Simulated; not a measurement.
# 4-layer Ga2S2 (AB) in a perpendicular field, part 2 of 4

What dipole does a perpendicular field induce in the 4-layer Ga2S2 (AB), and does the gap follow? A positive field points along +c.

Plane-wave DFT, PBEsol-D3(BJ), built-in PAW.

So far. Step 2 (Relaxing the slab): The lattice constant a goes from 3.588 to 3.537 Å.

## 3. Atoms held, field 0

A sawtooth potential applies the field, turning back in the middle of the vacuum. With the dipole correction the typed value is the field outside the slab. The induced dipole is small, so the SCF threshold is tight.

The cell differs from the one that the last finished run ended in (c 77.310 → 45.052 Å).

input.yaml

```yaml
crystal:
  lattice:
    - [3.537083389, 0.0, 0.0]
    - [-1.7685416945, 3.0632040702, 0.0]
    - [0.0, 0.0, 45.0520850381]
  atoms:
    - { symbol: S, position: [0.3333333333, 0.6666666667, 0.1997687786] }
    - { symbol: Ga, position: [0.0, 0.0, 0.2240924136] }
    - { symbol: Ga, position: [0.0, 0.0, 0.2778377825] }
    - { symbol: S, position: [0.3333333333, 0.6666666667, 0.3020365855] }
    - { symbol: S, position: [0.6666666667, 0.3333333333, 0.3659967576] }
    - { symbol: Ga, position: [0.3333333333, 0.6666666667, 0.3901939164] }
    - { symbol: Ga, position: [0.3333333333, 0.6666666667, 0.4438773424] }
    - { symbol: S, position: [0.6666666667, 0.3333333333, 0.4680739025] }
    - { symbol: S, position: [0.3333333333, 0.6666666667, 0.5319449162] }
    - { symbol: Ga, position: [0.0, 0.0, 0.5561278876] }
    - { symbol: Ga, position: [0.0, 0.0, 0.6098179312] }
    - { symbol: S, position: [0.3333333333, 0.6666666667, 0.6340017332] }
    - { symbol: S, position: [0.6666666667, 0.3333333333, 0.6979533589] }
    - { symbol: Ga, position: [0.3333333333, 0.6666666667, 0.7221654368] }
    - { symbol: Ga, position: [0.3333333333, 0.6666666667, 0.775907973] }
    - { symbol: S, position: [0.6666666667, 0.3333333333, 0.8002312214] }
kpoints:
  mp_grid: { grid: [18, 18, 1] }
  band_path:
    path: [[0, 0, 0], [0.5, 0, 0], [0.33333333, 0.33333333, 0], [0, 0, 0]]
    npoints: 16
hamiltonian:
  xc: pbesol
  dispersion: d3bj
scf:
  occupations: { method: fermi_dirac, width: 0.02585 }
  convergence: { dr2_threshold: 1.0e-10 }
efield:
  axis: 3
  dipole_correction: true
  ramp_position: 0.97
  ramp_width: 0.06
  amplitude: 0
output:
  dos: { projected: true, e_range: [-6, 5] }
  bader: true
  write_potential: true
  write_density: true
  volumetric_format: npy
  elf: true
```

On the command line:

```bash
$ dft run input.yaml --threads 8 --pin off --max-ram 12288MiB --backend cpu --events-out ev --progress --plain --runs-dir out
```

Numbers of over 12 decimals in the logs are rounded to 6 here.

The log of the run:

```text
[...]
Crystal: 16 atoms, lattice volume = 488.131 Å³
Basis set: ecut = 420 eV, 9445 PW (Γ)
Bands: 92, of which v1, the nominal top of the filled ones, is band 76 counted from 1 (75 counted from 0)
Symmetry: 6 space group operations
[...]
k-points: 37 of 324 (time reversal used)
[...]
SCF iter   1: F=—  HF=-37039.009636 eV  |F-HF|=—  |Δ(HF+E_count)|=         —  Δρ=4.56e-3  dr2=2.06e-1  ethr=1.77e-3  p=-0.003 e·Å  D=-1.21e-3 V/Å  ΔV_dip=0.05 eV  dr2_dipole=2.85e-4  V_vac-E_F(+/−)=5.07/5.02 eV  ⟨swp⟩=7.0  Hψ=13664  notcnv=0  defer=20
efield: sawtooth ramp at fractional position 0.9700 (set: `efield.ramp_position`, or a place that a band, a saddle search or an elastic batch's reference lends), width 0.0600; the density the first Hamiltonian is built on has a dipole p = -0.003 e·Å; the dipole correction subtracts the counter field D = -1.21e-3 V/Å, which shifts the + side's vacuum level by +0.05 eV against the − side's; the planar-averaged density in the ramp window peaks in size at 4.3e-5 e/Å³
[...]
SCF iter   2: F=—  HF=-37038.963295 eV  |F-HF|=—  |Δ(HF+E_count)|=   4.63e-2  Δρ=1.40e-3  dr2=1.50e-2  ethr=1.35e-4  p=0.003 e·Å  D=1.26e-3 V/Å  ΔV_dip=-0.06 eV  dr2_dipole=7.26e-5  V_vac-E_F(+/−)=4.77/4.83 eV  ⟨swp⟩=3.0  Hψ=6516  notcnv=0  defer=320
[...]
SCF iter  13: F=-37038.962588 eV  HF=-37038.962588 eV  |F-HF|=8.73e-11  |Δ(HF+E_count)|=  6.55e-11  Δρ=6.23e-8  dr2=4.76e-11  ethr=1.00e-12  p=0.002 e·Å  D=5.87e-4 V/Å  ΔV_dip=-0.03 eV  dr2_dipole=1.42e-11  V_vac-E_F(+/−)=4.79/4.81 eV  ⟨swp⟩=11.0  Hψ=13456  notcnv=0
SCF 1 converged in 13 iterations: F = -37038.962588 eV  dr2 = 4.76e-11
[...]
NSCF: frozen V_eff on 49 k-points
efield: sawtooth ramp at fractional position 0.9700 (kept from the solve that this one continues, or follows in the run), width 0.0600; the density the first Hamiltonian is built on has a dipole p = 0.002 e·Å; the dipole correction subtracts the counter field D = 5.87e-4 V/Å, which shifts the + side's vacuum level by -0.03 eV against the − side's; the planar-averaged density in the ramp window peaks in size at 2.3e-5 e/Å³
[...]
SCF converged after 13 iterations
Free energy (F): -37038.962588 eV
[...]
Internal energy: -37038.962588 eV  (E = F + TS)
E sigma→0 (E₀):  -37038.962588 eV
Fermi energy:    3.516120 eV
Dipole field:    D = 0.000590 V/Å  (p = 0.001592 e·Å, saw-weighted, corrected)
Work function:   Φ+ = 4.7862 eV   Φ− = 4.8128 eV
Levels:          The Fermi level and band energies are counted from a zero that moves with the ramp; work functions are not
[...]
--- Band table (eV; the first three rows and the last of 37) ---
  k-point 0: bands = [... 72 lower, 1.4283, 1.7412, 2.2731, 2.7420, 4.6795, 4.8942, 5.1515, 5.3246, ... 12 higher]
  k-point 1: bands = [... 72 lower, 1.4964, 1.8437, 2.3185, 2.7404, 4.9099, 5.0924, 5.3218, 5.4839, ... 12 higher]
  k-point 2: bands = [... 72 lower, 1.5917, 1.9317, 2.3513, 2.6953, 5.3807, 5.4992, 5.6613, 5.7937, ... 12 higher]
  k-point 36: bands = [... 72 lower, 0.6069, 0.6312, 0.7380, 0.8872, 4.5094, 4.5927, 4.6584, 4.6965, ... 12 higher]
--- Bader charges: 16 sites ---
  site symbol  charge [e]  shift [e]
     0      S     -0.7968     0.0030
     1     Ga      0.7966     0.0030
     2     Ga      0.7950     0.0030
     3      S     -0.7962     0.0030
     4      S     -0.7948     0.0030
     5     Ga      0.7962     0.0030
     6     Ga      0.7963     0.0030
     7      S     -0.7948     0.0030
     8      S     -0.7963     0.0030
     9     Ga      0.7948     0.0030
    10     Ga      0.7950     0.0030
    11      S     -0.7962     0.0030
    12      S     -0.7947     0.0030
    13     Ga      0.7956     0.0030
    14     Ga      0.7972     0.0030
    15      S     -0.7969     0.0030
  estimated error of the sums over rays = 2.5e-4 e
```

It took 72 s on 8 threads of Arm Neoverse V2, shared host; peak memory 3.4 GiB; 9.4 min of CPU time.

In the SCF lines HF is the Harris–Foulkes energy and dr2 the Hartree energy of the density residual, in eV; the loop may stop once dr2 is under the threshold and the program's other checks hold. Hψ counts applications of the Hamiltonian.

This step gave:

```
gap on the k-mesh                  : 1.541 eV
dipole along the normal            : 0.001592 e·Å
gap along the path                 : 1.540 eV
smallest direct gap along the path : 1.937 eV
step between the vacuum levels     : -0.02659 eV
ionisation energy, upper face      : 5.559 eV
electron affinity, upper face      : 4.019 eV
ionisation energy, lower face      : 5.586 eV
gap, the smaller of path and mesh  : 1.540 eV
```

Running mean over a fixed 2.7 Å (it still follows the layers) of the planar mean; the ramp of the sawtooth is left out. The electron's electrostatic potential energy less the Fermi level by z:

| z (Å) | electron's electrostatic potential energy less the Fermi level (eV) |
| --- | --- |
| 4 | 4.81 |
| 5 | 4.81 |
| 6 | 4.78 |
| 7 | 4.15 |
| 8 | 0.0702 |
| 9 | -4.44 |
| 10 | -5.27 |
| 11 | -3.02 |
| 12 | -3.69 |
| 13 | -5.81 |
| 14 | -3.05 |
| 15 | -0.420 |
| 16 | -2.71 |
| 17 | -5.79 |
| 18 | -3.95 |
| 19 | -3.00 |
| 20 | -5.09 |
| 21 | -4.84 |
| 22 | -1.17 |
| 23 | -1.01 |
| 24 | -4.63 |
| 25 | -5.20 |
| 26 | -3.02 |
| 27 | -3.80 |
| 28 | -5.81 |
| 29 | -2.89 |
| 30 | -0.409 |
| 31 | -2.87 |
| 32 | -5.82 |
| 33 | -3.83 |
| 34 | -3.01 |
| 35 | -5.16 |
| 36 | -4.64 |
| 37 | -0.229 |
| 38 | 4.01 |
| 39 | 4.75 |
| 40 | 4.78 |
| 41 | 4.79 |

The density of states has structure finer than the step of the table below, so its rows give means over 0.25 eV, whole bins alone (the curve runs from -6 to 2.74 eV). Peaks (eV: height): -5.120: 17.1, -3.930: 19.0, -3.570: 18.8, -3.440: 18.9, -3.270: 18.6, -3.050: 19.4, -2.750: 15.9.

The density of states by energy, zero at the Fermi level of the run, which the smearing sets inside the gap; means over each step:

energy (eV), density of states (states/eV a cell) and a bar:
```
    -5.75        2.7 #####
    -5.50        5.5 ###########
    -5.25       10.4 ####################
    -5.00       11.1 #####################
    -4.75        9.8 ###################
    -4.50        6.5 #############
    -4.25       10.8 #####################
    -4.00       12.3 ########################
    -3.75       12.4 ########################
    -3.50       15.5 ##############################
    -3.25       15.4 ##############################
    -3.00       12.3 ########################
    -2.75       10.4 ####################
    -2.50       10.8 #####################
    -2.25        6.7 #############
    -2.00        4.6 #########
    -1.75        5.1 ##########
    -1.50        3.0 ######
    -1.25        2.2 ####
    -1.00        0.8 #
    -0.75        0.5 #
    -0.50        0.0 
    -0.25        0.0 
     0.00        0.0 
     0.25        0.0 
     0.50        0.0 
     0.75        0.5 #
     1.00        2.9 ######
     1.25        7.2 ##############
     1.50        8.6 #################
     1.75        8.0 ################
     2.00        8.7 #################
     2.25       11.1 #####################
     2.50       11.5 ######################
```

Projected DOS per atom over height of the atomic layer and energy from the Fermi level. Layers: S Ga Ga S S Ga Ga S S Ga Ga S S Ga Ga S from below.

Ten even steps from '_' (0.00 states/eV) to '@' (1.83 states/eV), each cell a mean:
```
::====::::----::::----::::====::
::----::::----::::====::::----::
..----....----....::::....----::
::::::..::----::..::::..::----::
__________....__________________
________________________________
________________________________
________________________________
________________________________
________________________________
..____....____....____....____..
::....::::....::::....::::....::
--....::::....::::....::::....--
==::::====::::====::::====::::++
##....**##....####....####....++
@@::::%%##::..####::::##%%..::@@
##::..****..::****::..****..::##
++::..==++....++==....++==..::++
--....----....----....----....--
==::::++==::::====::::==++--::==
::....--==::::==--....----....::
______....____....____....______
```
Columns: height of the atomic layer (Å) from 9 to 36.1 (not evenly spaced); rows upwards: energy from the Fermi level (eV) from -5.96 to 2.68.

Electronic bands along the path, in eV, zero at the Fermi level of the run, which the smearing sets inside the gap:

| point | band 73 | band 74 | band 75 | band 76 | band 77 | band 78 | band 79 | band 80 |
| --- | --- | --- | --- | --- | --- | --- | --- | --- |
| Γ | -2.09 | -1.77 | -1.24 | -0.77 | 1.16 | 1.38 | 1.64 | 1.81 |
| halfway | -1.81 | -1.62 | -1.43 | -1.32 | 1.61 | 1.67 | 1.78 | 1.90 |
| M | -2.86 | -2.76 | -2.63 | -2.56 | 0.77 | 0.80 | 0.94 | 1.07 |
| halfway | -2.74 | -2.69 | -2.65 | -2.59 | 1.32 | 1.35 | 1.42 | 1.46 |
| K | -2.91 | -2.88 | -2.78 | -2.63 | 0.99 | 1.08 | 1.14 | 1.18 |
| halfway | -1.77 | -1.65 | -1.54 | -1.49 | 2.21 | 2.25 | 2.30 | 2.32 |
| Γ | -2.09 | -1.77 | -1.24 | -0.77 | 1.16 | 1.38 | 1.64 | 1.81 |

Valence density in the ca plane at fractional y = 0.667, with atoms of S and Ga within 0.2 Å of it. It is the smooth field of the valence electrons, not physical close to the nuclei.

Ten steps, logarithmic in the rise over the least value, from '0' (0 e/Å³) to '9' (16 e/Å³), each cell a mean:
```
00000000000000000000111211111122111000012222
00000000000000000000111221111122110000012222
00000000000000000001122211111112221100012222
00000000000000000012333211000122333210011222
00000000000000000124444310000123444320001136
00000000000000000134324310000124324421001259
00000000000000000134334310000123434421001248
00000000000000000123443211000123444310001124
00000000000000000012222211001112222100011222
```
Columns run along c (16.0 Å, from fractional 0.03 to 0.39 of the cell), rows up along a (3.5 Å). Atoms in or near the plane, at fractional coordinates: S at (0.20, 0.33), S at (0.30, 0.33).

ELF in the ca plane at fractional y = 0.667, with atoms of S and Ga within 0.2 Å of it. It is the smooth field of the valence electrons, not physical close to the nuclei.

Values, 5 rows by 16 columns, each cell a mean:
```
0.00 0.00 0.00 0.00 0.00 0.01 0.06 0.21 0.23 0.40 0.35 0.24 0.18 0.09 0.66 0.65
0.00 0.00 0.00 0.00 0.00 0.06 0.35 0.57 0.40 0.30 0.29 0.45 0.54 0.15 0.50 0.54
0.00 0.00 0.00 0.00 0.02 0.31 0.83 0.66 0.66 0.13 0.19 0.69 0.71 0.48 0.13 0.20
0.00 0.00 0.00 0.00 0.02 0.37 0.87 0.46 0.64 0.12 0.19 0.62 0.55 0.56 0.08 0.15
0.00 0.00 0.00 0.00 0.01 0.15 0.61 0.77 0.56 0.21 0.23 0.63 0.76 0.27 0.33 0.39
```
Columns run along c (16.0 Å, from fractional 0.03 to 0.39 of the cell), rows up along a (3.5 Å). Atoms in or near the plane, at fractional coordinates: S at (0.20, 0.33), S at (0.30, 0.33).

Electrostatic potential energy in the ca plane at fractional y = 0.667, with atoms of S and Ga within 0.2 Å of it. With pseudopotentials it is smooth inside the atoms' cores, unlike the true potential.

Ten even steps from '0' (-33 eV) to '9' (8 eV), each cell a mean:
```
99999999999999999999988778898777899999998888
99999999999999999999988778898777899999998788
99999999999999999999888888998878889999998888
99999999999999999997657889999888656899999876
99999999999999999983003799999985101589999743
99999999999999999960110689999983010289998733
99999999999999999971001699999984000389999743
99999999999999999985225889999987323799999864
99999999999999999998878888999888878999998887
```
Columns run along c (16.0 Å, from fractional 0.03 to 0.39 of the cell; values clipped at the 3rd and 97th percentile), rows up along a (3.5 Å). Atoms in or near the plane, at fractional coordinates: S at (0.20, 0.33), S at (0.30, 0.33).

The gap is 1.54 eV, with the valence edge 5.56 eV and the conduction edge 4.02 eV under the upper vacuum level.

## 4. Single point, field 0.1 V/Å

input.yaml: that of step 3 with these lines changed.

```diff
@@ -38,6 +38,4 @@
   ramp_width: 0.06
-  amplitude: 0
+  amplitude: 0.1
 output:
-  dos: { projected: true, e_range: [-6, 5] }
-  bader: true
   write_potential: true
@@ -45,2 +43 @@
   volumetric_format: npy
-  elf: true
```

The log of the run:

```text
[...]
Crystal: 16 atoms, lattice volume = 488.131 Å³
Basis set: ecut = 420 eV, 9445 PW (Γ)
Bands: 92, of which v1, the nominal top of the filled ones, is band 76 counted from 1 (75 counted from 0)
Symmetry: 6 space group operations
[...]
k-points: 37 of 324 (time reversal used)
[...]
k-point 0: bands = [... 72 lower, 1.5760, 1.7454, 2.2737, 2.7616, 4.6259, 4.9026, 5.1522, 5.3668, ... 12 higher]
  k-point 1: bands = [... 72 lower, 1.5274, 1.8529, 2.3178, 2.7620, 4.8492, 5.1028, 5.3241, 5.5296, ... 12 higher]
  k-point 2: bands = [... 72 lower, 1.5611, 1.9422, 2.3468, 2.7218, 5.3021, 5.5085, 5.6709, 5.8503, ... 12 higher]
  k-point 36: bands = [... 72 lower, 0.5781, 0.6656, 0.7809, 0.9421, 4.4604, 4.4962, 4.7404, 4.7549, ... 12 higher]
[key lines of the parts left out:]
SCF converged after 15 iterations
Free energy (F): -37038.970301 eV
Fermi energy:    3.494911 eV
Dipole field:    D = 0.056595 V/Å  (p = 0.152669 e·Å, saw-weighted, corrected)
```

It took 61 s on 8 threads; peak memory 3 GiB; 8 min of CPU time.

The dipole is 0.153 e·Å, 0.151 e·Å from its value without field, and the gap 1.451 eV.

## 5. Single point, field -0.1 V/Å

input.yaml: that of step 4 with these lines changed.

```diff
@@ -38,3 +38,3 @@
   ramp_width: 0.06
-  amplitude: 0.1
+  amplitude: -0.1
 output:
```

The log of the run:

```text
[...]
Crystal: 16 atoms, lattice volume = 488.131 Å³
Basis set: ecut = 420 eV, 9445 PW (Γ)
Bands: 92, of which v1, the nominal top of the filled ones, is band 76 counted from 1 (75 counted from 0)
Symmetry: 6 space group operations
[...]
k-points: 37 of 324 (time reversal used)
[...]
k-point 0: bands = [... 72 lower, 1.6016, 1.7445, 2.2746, 2.7641, 4.6186, 4.9071, 5.1491, 5.3723, ... 12 higher]
  k-point 1: bands = [... 72 lower, 1.5525, 1.8496, 2.3221, 2.7637, 4.8413, 5.1056, 5.3234, 5.5351, ... 12 higher]
  k-point 2: bands = [... 72 lower, 1.5576, 1.9348, 2.3569, 2.7220, 5.2923, 5.5077, 5.6753, 5.8566, ... 12 higher]
  k-point 36: bands = [... 72 lower, 0.5484, 0.6151, 0.8073, 0.9408, 4.4003, 4.5858, 4.6203, 4.8511, ... 12 higher]
[key lines of the parts left out:]
SCF converged after 15 iterations
Free energy (F): -37038.969984 eV
Fermi energy:    3.495339 eV
Dipole field:    D = -0.055420 V/Å  (p = -0.149501 e·Å, saw-weighted, corrected)
```

Run time: 61 s. Hardware: 8 threads; peak memory 3 GiB.

The dipole is -0.150 e·Å, -0.151 e·Å from its value without field, and the gap 1.449 eV.

## 6. Single point, field 0.5 V/Å

input.yaml: that of step 5 with these lines changed.

```diff
@@ -38,3 +38,3 @@
   ramp_width: 0.06
-  amplitude: -0.1
+  amplitude: 0.5
 output:
```

The log of the run:

```text
[...]
Crystal: 16 atoms, lattice volume = 488.131 Å³
Basis set: ecut = 420 eV, 9445 PW (Γ)
Bands: 92, of which v1, the nominal top of the filled ones, is band 76 counted from 1 (75 counted from 0)
Symmetry: 6 space group operations
[...]
k-points: 37 of 324 (time reversal used)
[...]
k-point 0: bands = [... 72 lower, 2.3312, 2.3312, 2.3620, 3.1288, 4.0287, 4.7462, 4.9687, 5.3107, ... 12 higher]
  k-point 1: bands = [... 72 lower, 2.0771, 2.2799, 2.4318, 3.1473, 4.2284, 4.9311, 5.1727, 5.5026, ... 12 higher]
  k-point 2: bands = [... 72 lower, 1.8782, 2.1389, 2.4759, 3.1429, 4.6389, 5.2885, 5.4749, 5.7371, ... 12 higher]
  k-point 36: bands = [... 72 lower, 0.7196, 0.8909, 1.3008, 1.5709, 3.7924, 4.2107, 4.9597, 5.1801, ... 12 higher]
[key lines of the parts left out:]
SCF converged after 20 iterations
Free energy (F): -37039.152382 eV
Fermi energy:    3.384888 eV
Dipole field:    D = 0.281078 V/Å  (p = 0.758231 e·Å, saw-weighted, corrected)
```

It took 68 s on 8 threads; peak memory 3 GiB; 9 min of CPU time.

The dipole is 0.758 e·Å, 0.757 e·Å from its value without field, and the gap 0.437 eV.

## 7. Single point, field -0.3 V/Å

input.yaml: that of step 6 with these lines changed.

```diff
@@ -38,4 +38,6 @@
   ramp_width: 0.06
-  amplitude: 0.5
+  amplitude: -0.3
 output:
+  dos: { projected: true, e_range: [-6, 5] }
+  bader: true
   write_potential: true
@@ -43 +45,2 @@
   volumetric_format: npy
+  elf: true
```

The log of the run:

```text
[...]
Crystal: 16 atoms, lattice volume = 488.131 Å³
Basis set: ecut = 420 eV, 9445 PW (Γ)
Bands: 92, of which v1, the nominal top of the filled ones, is band 76 counted from 1 (75 counted from 0)
Symmetry: 6 space group operations
[...]
k-points: 37 of 324 (time reversal used)
[...]
1     Ga      0.8016     0.0030
     2     Ga      0.7903     0.0030
     3      S     -0.8055     0.0030
     4      S     -0.7856     0.0030
     5     Ga      0.8008     0.0030
     6     Ga      0.7915     0.0030
     7      S     -0.8038     0.0030
[...]
12      S     -0.7855     0.0030
    13     Ga      0.8002     0.0030
    14     Ga      0.7921     0.0030
    15      S     -0.8118     0.0030
  estimated error of the sums over rays = 3.1e-4 e
[key lines of the parts left out:]
SCF converged after 15 iterations
Free energy (F): -37039.030120 eV
Fermi energy:    3.428848 eV
Dipole field:    D = -0.167522 V/Å  (p = -0.451904 e·Å, saw-weighted, corrected)
```

Run time: 82 s. Hardware: 8 threads; peak memory 3.3 GiB; 11 min of CPU time.

The dipole is -0.452 e·Å, -0.453 e·Å from its value without field, and the gap 0.996 eV.

(Continued in part 3 of 4.)

[Logs are printed without paths, hosts, clocks, repeated set-up lines and the standing remarks that a program may print on its own settings, such as how far it seeks lower states.]

[Hosts, paths, dates, database ids (printed as entryN), source tags and the programs' standing remarks are cut or masked in the printed files.]

[Maps of the electrostatic potential energy from the program leave out the sawtooth potential of an applied field or a dipole correction, so their vacuum need not be flat; planar profiles and work functions include it.]
